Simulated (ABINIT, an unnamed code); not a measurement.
Records of electronic-structure calculations.

**AlInTe3 (Pm-3m): zone-centre phonons**

The structure is cubic, space group Pm-3m (No. 221). The conventional cell has a = 5.305 Å, b = 5.305 Å, c = 5.305 Å, α = 90.00°, β = 90.00°, γ = 90.00°. Nearest to In lie 12 Te at 3.75 Å. Al has 6 Te at 2.65 Å nearest. Te has 2 Al at 2.65 Å nearest. Farther neighbours and most contacts between anions are not listed.

```yaml
method: DFT LDA, scalar-relativistic, plane waves, HGH norm-conserving pseudopotentials
program: ABINIT 10.8.3
settings_of_one_run: cutoff 26 Ha, 4×4×4 k-mesh, ecutsm 3 Ha, nonlocal form spherical harmonics, fermi-dirac occupations, smearing width 0.01 Ha, q point (0, 0, 0), tolvrs 1.00e-10
notes: The structure was built from a prototype and need not be the compound’s stable phase. The program’s warnings: Pseudopotential file pspxc: 1, not equal TO input ixc: 7 
. Spin-orbit coupling is left out, which can matter for the heavy elements here. The HGH files keep few electrons and have no core correction, which is cheap but rough for In. In a metal the frequencies hang on the k mesh and the smearing, most of all near Kohn anomalies.
space_group_after_relaxation: Pm-3m
volume_per_atom: 29.9 Å³
highest_optical_zone_centre_mode_no_lo_to_term: 260.4 cm⁻¹
lowest_optical_zone_centre_mode: -55.1 cm⁻¹
imaginary_optical_modes_at_the_zone_centre_no_q_mesh_in_this_session: yes
```

At the LDA level the optical modes of AlInTe3 (Pm-3m) at the zone centre run from 55i to 260 cm⁻¹, so the structure is a saddle point, with 9 modes beyond 10i cm⁻¹ there. These are harmonic frequencies: anharmonic shifts and widths and the lattice's thermal expansion are left out.

Wall times in the study that this comes from, which may hold more runs than are used here (LDA, AlInTe3, 5 atoms), on shared hosts:

| program | run | k-mesh | cutoff | hardware | wall time |
| --- | --- | --- | --- | --- | --- |
| unnamed code | SCF | 4×4×4 | 1120 eV | 4 threads of Arm Neoverse V2 | 2.7 s |
| unnamed code | cell relaxation | 6×6×6 | 1120 eV | 4 threads of Arm Neoverse V2 | 18 s |

Each time is that of one step. Some steps read the files of earlier runs, which need not all be listed here.

[Host names and launcher messages were left out of these logs when they were recorded.]

[Logs are printed without paths, hosts, clocks, repeated set-up lines and the standing remarks that a program may print on its own settings, such as how far it seeks lower states.]

[Hosts, paths, dates, database ids (printed as entryN), source tags and the programs' standing remarks are cut or masked in the printed files.]
